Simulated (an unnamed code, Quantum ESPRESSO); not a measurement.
# STM maps of silicene, 3×3 cell, one Si vacancy, part 4 of 5

Wanted: constant-height and constant-current maps of silicene, 3×3 cell, one Si vacancy.

Quantum ESPRESSO 7.5; plane-wave DFT, PBE, GBRV ultrasoft pseudopotentials; geometry and cross-check by the unnamed code with PAW datasets.

So far. Step 2 (Relaxation with the unnamed code): The relaxation lowers the energy by 25 meV an atom. Step 4 (Electrostatic potential): The vacuum is flat to 1.2 meV/Å, so its level is well defined. Inside the slab the curve depends on the local part of the pseudopotentials; only the vacuum level has a meaning of its own.

## (9) Cross-check with the unnamed code

As a check, the same structure is run in the unnamed code.

Level of this step: plane-wave DFT, PBE, unnamed-code PAW (unnamed code).

File input.yaml:

```yaml
crystal:
  lattice:
    - [11.61, 0.0, 0.0]
    - [-5.805, 10.0545549379, 0.0]
    - [0.0, 0.0, 15.45]
  atoms:
    - { symbol: Si, position: [0.2063125116, 0.1270207413, 0.4878363781] }
    - { symbol: Si, position: [0.2063128789, 0.4126254988, 0.4878365211] }
    - { symbol: Si, position: [0.2201134766, 0.7767234833, 0.4866624376] }
    - { symbol: Si, position: [0.5566099631, 0.1132199577, 0.4866623822] }
    - { symbol: Si, position: [0.5513833122, 0.4423583377, 0.495947091] }
    - { symbol: Si, position: [0.5566099601, 0.7767235046, 0.4866623267] }
    - { symbol: Si, position: [0.9207080785, 0.1270205439, 0.4878364305] }
    - { symbol: Si, position: [0.8909750538, 0.4423582801, 0.4959470795] }
    - { symbol: Si, position: [0.8909748923, 0.7819498215, 0.495947126] }
    - { symbol: Si, position: [0.1180251748, 0.5502505747, 0.5100442218], spin: 1.0 }
    - { symbol: Si, position: [0.1180249677, 0.9011078021, 0.5100443586] }
    - { symbol: Si, position: [0.4322254405, 0.2153083044, 0.5100443542] }
    - { symbol: Si, position: [0.4322255624, 0.5502506789, 0.5100442798] }
    - { symbol: Si, position: [0.4444444431, 0.8888889391, 0.5049048926] }
    - { symbol: Si, position: [0.7830827881, 0.2153082398, 0.5100443434] }
    - { symbol: Si, position: [0.7777777254, 0.5555554287, 0.5089282641] }
    - { symbol: Si, position: [0.7830826596, 0.901107641, 0.5100444058] }
magnetization:
  spin_polarized: true
kpoints:
  mp_grid: { grid: [5, 5, 1] }
hamiltonian:
  xc: pbe
scf:
  occupations: { method: fermi_dirac, width: 0.05 }
  convergence: { dr2_threshold: 1.0e-08 }
output:
  band_densities:
    - { e_range: [-1.0, 0.0] }
    - { e_range: [0.0, 1.0] }
    - { e_range: [-0.4, 0.4] }
  write_potential: true
  write_density: true
  volumetric_format: npy
```

Command:

```sh
dft run input.yaml --threads 4 --pin off --max-ram 8192MiB --backend cpu --events-out ev --progress --plain --runs-dir out
```

Numbers of over 12 decimals in the logs are rounded to 6 here.

What it wrote:

```text
[...]
Crystal: 17 atoms, lattice volume = 1803.531 Å³
Basis set: ecut = 420 eV, 35325 PW (Γ)
Bands: 52, of which v1, the nominal top of the filled ones, is band 34 counted from 1 (33 counted from 0)
Symmetry: 1 space group operations
[...]
k-points: 13 of 25 (time reversal used)
[...]
Starting moments: Σ|m| = 1 μB on 1 of 17 sites
[...]
SCF iter   1: F=—  HF=-10796.907963 eV  |F-HF|=—  |Δ(HF+E_count)|=         —  Δρ=9.75e-3 (↑9.39e-3 ↓9.75e-3)  dr2=7.69e0  dr2_m=5.56e-2  M=0.228 μB ∫|m|=0.404 μB  β_m=0.30  ethr=3.10e-3  ⟨swp⟩=8.6  Hψ=7644  notcnv=0  defer=29
[...]
SCF iter  19: F=-10794.691595 eV  HF=-10794.691595 eV  |F-HF|=1.27e-10  |Δ(HF+E_count)|=   1.31e-9  Δρ=7.03e-8 (↑7.03e-8 ↓5.98e-8)  dr2=9.05e-11  dr2_m=6.44e-11  M=0.000 μB ∫|m|=0.000 μB  ethr=2.04e-12  ⟨swp⟩=3.0  Hψ=3012  notcnv=0
SCF 1 converged in 19 iterations: F = -10794.691595 eV  dr2 = 9.05e-11
[...]
WARN: The output density's exchange-correlation potential varies sharply where the density is thin. Do not read a vacuum level from v_tot or v_xc, or from such a field of the output density. On a cell that repeats whose density bears no net charge and no dipole along the vacuum's axis use v_es (v_loc + v_h of the components); under efield.dipole_correction with no amplitude use v_es + v_field, which holds any externa [...]
SCF converged after 19 iterations
Magnetization: 0.0000 μB (34.0000 up, 34.0000 down)
Absolute magnetization: 0.0001 μB (∫|ρ↑−ρ↓|, with the PAW one-centre terms)
[...]
Per-site moments (μB) at R_I (Å): [(9.713308512565324e-6, 0.954940), (1.5949581247574058e-6, 0.954939), (1.8484886522070395e-6, 0.937649), (3.1088271264112075e-6, 0.937650), (1.4970355792372031e-6, 0.942609), (1.7665191724063594e-6, 0.937649), (4.906236490993582e-6, 0.954940), (4.369158802574502e-7, 0.942610), (1.4767746249460814e-6, 0.942609), (9.35835310461196e-7, 0.946352), (-8.778587442490066e-7, 0.946352), (-1.077245727653703e-6, 0.946352), (-8.640619498740645e-7, 0.946352), (-2.1267533513630815e-6, 0.937649), (-3.7627642800123174e-7, 0.946352), (-1.7333171846887586e-6, 0.942609), (-8.568126832148683e-7, 0.946352)]
Free energy (F): -10794.691595 eV
[...]
Internal energy: -10794.629460 eV  (E = F + TS)
E sigma→0 (E₀):  -10794.660527 eV
Entropy (-TS):   -0.062134 eV (-3.655 meV/atom)
Fermi energy:    -2.800888 eV
[...]
--- Band table (eV; the first three rows and the last of 26) ---
  k-point 0 ↑: bands = [... 30 lower, -4.0762, -3.5429, -2.5530, -2.5530, -2.2911, -2.1574, -2.1574, -1.6953, ... 14 higher]
  k-point 1 ↑: bands = [... 30 lower, -3.8276, -3.4251, -2.9069, -2.7876, -2.4976, -2.3885, -1.8352, -1.5391, ... 14 higher]
  k-point 2 ↑: bands = [... 30 lower, -3.5857, -3.4409, -3.1894, -3.1719, -2.6536, -2.6185, -1.5800, -1.4523, ... 14 higher]
  k-point 12 ↓: bands = [... 30 lower, -3.5275, -3.4348, -3.1451, -3.0521, -2.7158, -2.5584, -1.6594, -1.4380, ... 14 higher]
--- Band densities, each state counted as filled ---
  window                                       electrons  max residual (eV)  cut levels
  e_range: [-1, 0]                   4.120000 + 4.120000             2.5e-6           0
  e_range: [0, 1]                    2.360000 + 2.360000             4.2e-4           0
  e_range: [-0.4, 0.4]               3.440000 + 3.440000             2.0e-4           0
```

Run time: 2.5 min. Hardware: 4 threads of Arm Neoverse V2, shared host; peak memory 4 GiB; 9.8 min of CPU time.

Numbers from this step:

```
free energy                                                                         : -10794.6916 eV
energy at zero smearing                                                             : -10794.6605 eV
smearing term TS                                                                    : 0.06213 eV
Fermi energy                                                                        : -2.801 eV
corrugation, -1 to 0 eV, current set at 2.5 Å                                       : 1.245 Å
corrugation, -1 to 0 eV, current set at 3.5 Å                                       : 0.8565 Å
decay constant κ of the states from -1 to 0 eV (the density falls as exp(−2κz))     : 1.393 Å⁻¹
apparent barrier height (κ/0.512)², -1 to 0 eV                                      : 7.390 eV
corrugation, 0 to 1 eV, current set at 3.5 Å                                        : 1.207 Å
decay constant κ of the states from 0 to 1 eV (the density falls as exp(−2κz))      : 1.371 Å⁻¹
apparent barrier height (κ/0.512)², 0 to 1 eV                                       : 7.167 eV
corrugation, -0.4 to 0.4 eV, current set at 3.5 Å                                   : 1.086 Å
decay constant κ of the states from -0.4 to 0.4 eV (the density falls as exp(−2κz)) : 1.373 Å⁻¹
apparent barrier height (κ/0.512)², -0.4 to 0.4 eV                                  : 7.184 eV
```

Tip height over the top atom over a1 and a2. Window -1 to 0 eV about the Fermi level; constant current, set by the mean density at 2.5 Å.

Ten even steps from '0' (1.72 Å) to '9' (2.82 Å), each cell a mean:
```
357898864113678775311578988653
578998764456788875445789987644
678988766677888776667888876555
678887776777887777777887766556
666677777666666777776666666665
344567766543456777654344566654
024677764201356776531135777642
135778764113677775311467888641
357888765456888875334789998643
678998876678998765567899998655
778998877889988766678999987666
678888888888776666677888776666
566778887776555566666666666555
345677766543445665432234566543
334556554333566665310245676543
433444444456788765323567887654
543223456678898876556788988766
543235677889998776677889988776
543456788888887777777888888877
544567888776666777666667788876
434678876543456776543356788875
346788875201456776310256888764
```
Columns: a1 from 0 to 0.975; rows upwards: a2 from 0 to 0.975.

Tip height over the top atom over a1 and a2. Window -1 to 0 eV about the Fermi level; constant current, set by the mean density at 3.5 Å.

Ten even steps from '_' (2.99 Å) to '@' (3.76 Å), each cell a mean:
```
==++##%%%%%%##**--..__::++**####**==::__..==**%%%%%%%%**++==
++**%%%%%%%%##++==--==++########**==----==**%%%%%%%%##++====
**##%%%%%%##**++++++**##########**++++++**##%%%%%%##**++==++
**##########**********########**********########****++++++++
++++****************++++++++****************++++++++++++++++
----==++********++==--::--==++********++==----==++****++++==
..::--++**##**++==..____--++********==::..::==++**####**==::
..--==**####**++--....::++**####**++--..::==**##%%%%%%**==::
--++**##%%%%##**======**##%%%%##**==----==##%%@@@@@@%%**==--
++**##%%%%%%####****##%%%%%%%%##**====++##%%@@@@@@@@%%**++==
**##%%%%%%%%%%%%%%%%%%%%%%%%##**++++**##%%@@@@@@@@%%##**++++
**####%%%%%%%%%%%%%%%%%%##****++++++**####%%%%%%##****++++++
++****####%%%%%%%%####**++++==++++++++++********++++++++====
==++++**########**++++======++++++++==--------==++++++++====
======++++++++++========++++****++==--....::--++******++====
====================++**########**++--::--==++########**++++
++==--------==++**####%%%%%%%%##**++++++++**##%%%%%%%%##****
++==----==++**####%%%%%%%%%%%%##********####%%%%%%%%%%%%##**
++==--==++**##%%%%%%%%%%######**********######%%%%%%%%%%####
++====++**##%%%%%%##****++++**********++++++**####%%%%%%##**
====++**##%%%%%%##++------==++******==--::--==**##%%%%%%##++
====**##%%%%%%##++::____--==******++--____::==**%%%%%%##**==
```
Columns: a1 from 0 to 0.975; rows upwards: a2 from 0 to 0.975.

## (10) Ground state, with ecutwfc = 32, ecutrho = 160 and degauss = 0.03

How much does a setting matter? One run is repeated with a change.

Level of this step: plane-wave DFT, PBE, GBRV ultrasoft pseudopotentials (Quantum ESPRESSO 7.5).

File scf.w0.in:

```
&control
  prefix = 'scf.w0'
  outdir = './out'
  pseudo_dir = './pseudo'
  calculation = 'scf'
  tprnfor = .true.
/
&system
  ibrav = 0
  nat = 17
  ntyp = 1
  ecutwfc = 32
  ecutrho = 160
  occupations = 'smearing'
  smearing = 'gaussian'
  degauss = 0.03
  nspin = 2
  starting_magnetization(1) = 0.17
/
&electrons
  conv_thr = 1e-07
  mixing_beta = 0.4
  electron_maxstep = 120
  mixing_mode = 'local-TF'
/
ATOMIC_SPECIES
  Si  28.0850  si_pbe_v1.uspp.F.UPF
CELL_PARAMETERS angstrom
  11.61000000000000 0.00000000000000 0.00000000000000
  -5.80500000000000 10.05455493790000 0.00000000000000
  0.00000000000000 0.00000000000000 15.45000000000000
ATOMIC_POSITIONS crystal
  Si  0.206312511616 0.127020741273 0.487836378141
  Si  0.206312878856 0.412625498823 0.487836521143
  Si  0.220113476617 0.776723483326 0.486662437569
  Si  0.556609963125 0.113219957675 0.486662382164
  Si  0.551383312190 0.442358337731 0.495947090983
  Si  0.556609960121 0.776723504595 0.486662326748
  Si  0.920708078468 0.127020543947 0.487836430467
  Si  0.890975053849 0.442358280065 0.495947079521
  Si  0.890974892274 0.781949821516 0.495947125959
  Si  0.118025174797 0.550250574727 0.510044221772
  Si  0.118024967748 0.901107802091 0.510044358633
  Si  0.432225440534 0.215308304420 0.510044354238
  Si  0.432225562414 0.550250678948 0.510044279823
  Si  0.444444443145 0.888888939072 0.504904892640
  Si  0.783082788118 0.215308239815 0.510044343420
  Si  0.777777725393 0.555555428728 0.508928264149
  Si  0.783082659634 0.901107641049 0.510044405830
K_POINTS automatic
  3 3 1 0 0 0
```

Command:

```sh
OMP_NUM_THREADS=1 mpirun -n 4 pw.x -nk 1 -in scf.w0.in > scf.w0.out
```

What it wrote:

```text
[banner, memory and clock lines left out]
Program PWSCF v.7.5 starts
[citation notice left out]

[...]
Message from routine setup:
[...]
bravais-lattice index     =            0
     lattice parameter (alat)  =      21.9397  a.u.
     unit-cell volume          =   12170.8289 (a.u.)^3
     number of atoms/cell      =           17
     number of atomic types    =            1
     number of electrons       =        68.00
     number of Kohn-Sham states=           41
     kinetic-energy cutoff     =      32.0000  Ry
     charge density cutoff     =     160.0000  Ry
     scf convergence threshold =      1.0E-07
     mixing beta               =       0.4000
     number of iterations used =            8  local-TF  mixing
     Exchange-correlation= SLA  PW   PBE  PBE
                           (   1   4   3   4   0   0   0)

[...]
PseudoPot. # 1 for Si read from file:
     ./pseudo/si_pbe_v1.uspp.F.UPF
     Pseudo is Ultrasoft + core correction, Zval =  4.0
     Generated by new atomic code, or converted to UPF format
     Using radial grid of  899 points,  6 beta functions with:
                l(1) =   0
                l(2) =   0
                l(3) =   1
                l(4) =   1
                l(5) =   2
                l(6) =   2
     Q(r) pseudized with  8 coefficients,  rinner =    0.900   0.900   0.900
                                                       0.900   0.900

     atomic species   valence    mass     pseudopotential
     Si                4.00    28.08500     Si( 1.00)

     Starting magnetic structure
     atomic species   magnetization
     Si              0.170

      6 Sym. Ops. (no inversion) found ( 4 have fractional translation)

[...]
number of k points=     3  Gaussian smearing, width (Ry)=  0.0300
[...]
Dense  grid:   416073 G-vectors     FFT dimensions: (  90,  90, 120)

     Smooth grid:   297795 G-vectors     FFT dimensions: (  81,  81, 108)

     Generating pointlists ...
     new r_m :   0.0808 (alat units)  1.7719 (a.u.) for type    1

     Initial potential from superposition of free atoms

     starting charge      67.9886, renormalised to      68.0000

     negative rho (up, down):  2.644E-04 1.875E-04
     Starting wfcs are   68 randomized atomic wfcs

     Self-consistent Calculation

     iteration #  1     ecut=    32.00 Ry     beta= 0.40
     Davidson diagonalization with overlap
     ethr =  1.00E-02,  avg # of iterations =  2.2

     Threshold (ethr) on eigenvalues was too large:
     Diagonalizing with lowered threshold

     Davidson diagonalization with overlap
     ethr =  7.13E-04,  avg # of iterations =  1.8

     negative rho (up, down):  6.361E-07 7.163E-07

     total energy              =    -162.16469324 Ry
     estimated scf accuracy    <       0.53325345 Ry

     total magnetization       =     2.37 Bohr mag/cell
     absolute magnetization    =     2.39 Bohr mag/cell

     iteration #  2     ecut=    32.00 Ry     beta= 0.40
[...]
total energy              =    -162.08193716 Ry
     estimated scf accuracy    <       0.31095903 Ry

     total magnetization       =     1.82 Bohr mag/cell
     absolute magnetization    =     1.83 Bohr mag/cell

     iteration #  3     ecut=    32.00 Ry     beta= 0.40
[...]
total energy              =    -162.13291017 Ry
     estimated scf accuracy    <       0.02251161 Ry

     total magnetization       =     0.15 Bohr mag/cell
     absolute magnetization    =     0.45 Bohr mag/cell

     iteration #  4     ecut=    32.00 Ry     beta= 0.40
[...]
total energy              =    -162.12586893 Ry
     estimated scf accuracy    <       0.01539454 Ry

     total magnetization       =     0.35 Bohr mag/cell
     absolute magnetization    =     0.43 Bohr mag/cell

     iteration #  5     ecut=    32.00 Ry     beta= 0.40
[...]
total energy              =    -162.12881226 Ry
     estimated scf accuracy    <       0.00438657 Ry

     total magnetization       =     0.03 Bohr mag/cell
     absolute magnetization    =     0.12 Bohr mag/cell

     iteration #  6     ecut=    32.00 Ry     beta= 0.40
[...]
negative rho (up, down):  8.338E-04 4.270E-04

[...]
total energy              =    -162.12863855 Ry
     estimated scf accuracy    <       0.00309499 Ry

     total magnetization       =     0.03 Bohr mag/cell
     absolute magnetization    =     0.10 Bohr mag/cell

[...]
iteration # 10     ecut=    32.00 Ry     beta= 0.40
[...]
negative rho (up, down):  1.185E-03 1.185E-03

[...]
total energy              =    -162.13016269 Ry
     estimated scf accuracy    <       0.00000790 Ry

     total magnetization       =    -0.01 Bohr mag/cell
     absolute magnetization    =     0.02 Bohr mag/cell

     iteration # 11     ecut=    32.00 Ry     beta= 0.40
[...]
negative rho (up, down):  1.215E-03 1.215E-03

[...]
total energy              =    -162.13016777 Ry
     estimated scf accuracy    <       0.00000076 Ry

     total magnetization       =    -0.01 Bohr mag/cell
     absolute magnetization    =     0.01 Bohr mag/cell

     iteration # 12     ecut=    32.00 Ry     beta= 0.40
[...]
negative rho (up, down):  1.243E-03 1.243E-03

[...]
total energy              =    -162.13016862 Ry
     estimated scf accuracy    <       0.00000034 Ry

     total magnetization       =    -0.00 Bohr mag/cell
     absolute magnetization    =     0.01 Bohr mag/cell

     iteration # 13     ecut=    32.00 Ry     beta= 0.40
[...]
negative rho (up, down):  1.254E-03 1.254E-03

     Magnetic moment per site  (integrated on atomic sphere of radius R)
     atom   1 (R=0.081)  charge=  1.5350  magn= -0.0003
     atom   2 (R=0.081)  charge=  1.5350  magn= -0.0003
     atom   3 (R=0.081)  charge=  1.6104  magn= -0.0001
     atom   4 (R=0.081)  charge=  1.6104  magn= -0.0001
     atom   5 (R=0.081)  charge=  1.6160  magn= -0.0000
     atom   6 (R=0.081)  charge=  1.6104  magn= -0.0001
     atom   7 (R=0.081)  charge=  1.5350  magn= -0.0003
     atom   8 (R=0.081)  charge=  1.6160  magn= -0.0000
     atom   9 (R=0.081)  charge=  1.6160  magn= -0.0000
     atom  10 (R=0.081)  charge=  1.6064  magn= -0.0000
     atom  11 (R=0.081)  charge=  1.6064  magn= -0.0000
     atom  12 (R=0.081)  charge=  1.6064  magn= -0.0000
     atom  13 (R=0.081)  charge=  1.6064  magn= -0.0000
     atom  14 (R=0.081)  charge=  1.6320  magn=  0.0000
     atom  15 (R=0.081)  charge=  1.6064  magn= -0.0000
     atom  16 (R=0.081)  charge=  1.6219  magn=  0.0000
     atom  17 (R=0.081)  charge=  1.6064  magn= -0.0000

[...]
End of self-consistent calculation

 ------ SPIN UP ------------

          k = 0.0000 0.0000 0.0000 ( 37145 PWs)   bands (ev):

   -13.3841 -12.3246 -12.2509 -12.2509 -12.1170 -12.1170 -11.4530 -10.2055
   -10.1528 -10.1528  -9.3657  -8.1247  -8.1184  -8.1184  -7.8154  -7.8154
    -6.7825  -6.7825  -5.9131  -5.2533  -4.9844  -4.8247  -4.8247  -4.5768
    -4.2721  -4.2720  -4.2640  -4.1827  -4.1827  -4.0839  -4.0839  -3.5454
    -2.5575  -2.5575  -2.3054  -2.1577  -2.1577  -1.7049  -1.1163  -1.1162
    -1.0926

          k = 0.0000 0.3849 0.0000 ( 37220 PWs)   bands (ev):

   -13.2566 -12.8303 -12.4515 -12.3037 -11.6784 -11.5854 -11.2391 -10.9635
   -10.4063  -9.4391  -9.3816  -9.0106  -8.7153  -8.0575  -7.2662  -6.7679
    -6.4403  -6.4113  -5.5826  -5.4935  -5.3877  -5.0949  -5.0467  -4.7867
    -4.7458  -4.7333  -4.4440  -4.2949  -4.1564  -3.7125  -3.6457  -3.4485
    -3.1616  -3.0629  -2.6180  -2.5684  -1.5850  -1.5108  -1.2693  -1.2194
    -0.9342

[...]
the Fermi energy is    -2.8236 ev

!    total energy              =    -162.13016902 Ry
     estimated scf accuracy    <       0.00000005 Ry
     smearing contrib. (-TS)   =      -0.04542195 Ry
     internal energy E=F+TS    =    -162.08474707 Ry

     The total energy is F=E-TS. E is the sum of the following terms:
     one-electron contribution =    -457.83845388 Ry
     hartree contribution      =     237.72679427 Ry
     xc contribution           =     -71.37579107 Ry
     ewald contribution        =     129.40270361 Ry

     total magnetization       =    -0.00 Bohr mag/cell
     absolute magnetization    =     0.00 Bohr mag/cell

     convergence has been achieved in  13 iterations

     negative rho (up, down):  1.254E-03 1.254E-03

     Forces acting on atoms (cartesian axes, Ry/au):

     atom    1 type  1   force =    -0.00314940    0.00181831   -0.00017860
     atom    2 type  1   force =     0.00000000   -0.00363661   -0.00017860
     atom    3 type  1   force =    -0.00138823   -0.00080150    0.00171234
     atom    4 type  1   force =    -0.00000000    0.00160299    0.00171234
     atom    5 type  1   force =     0.00103521    0.00059768    0.00051782
     atom    6 type  1   force =     0.00138823   -0.00080150    0.00171234
     atom    7 type  1   force =     0.00314940    0.00181831   -0.00017860
     atom    8 type  1   force =    -0.00103521    0.00059768    0.00051782
     atom    9 type  1   force =     0.00000000   -0.00119536    0.00051782
     atom   10 type  1   force =    -0.00100300    0.00102503   -0.00094830
     atom   11 type  1   force =     0.00038621   -0.00138114   -0.00094830
     atom   12 type  1   force =     0.00138920    0.00035610   -0.00094830
     atom   13 type  1   force =     0.00100300    0.00102503   -0.00094830
     atom   14 type  1   force =     0.00000000    0.00000000   -0.00040714
     atom   15 type  1   force =    -0.00138920    0.00035610   -0.00094830
     atom   16 type  1   force =     0.00000000    0.00000000   -0.00005775
     atom   17 type  1   force =    -0.00038621   -0.00138114   -0.00094830

     Total force =     0.008903     Total SCF correction =     0.000137

[...]
```

Hardware: 4 MPI ranks.

The changed values were drawn from a wide range, not chosen for quality; the comparison shows what they did here together.

Beside the run it was changed from:

```csv
quantity,this run,unchanged run,difference
free energy (eV),-2205.893,-2205.659,-0.23
SCF iterations,13,14,
```

The free energy moves by -14 meV an atom.

(Continued in part 5 of 5.)

[Logs are printed without paths, hosts, clocks, repeated set-up lines and the standing remarks that a program may print on its own settings, such as how far it seeks lower states.]

[Hosts, paths, dates, database ids (printed as entryN), source tags and the programs' standing remarks are cut or masked in the printed files.]

[Maps of the electrostatic potential energy from the unnamed code leave out the sawtooth potential of an applied field or a dipole correction, so their vacuum need not be flat; planar profiles and work functions include it.]
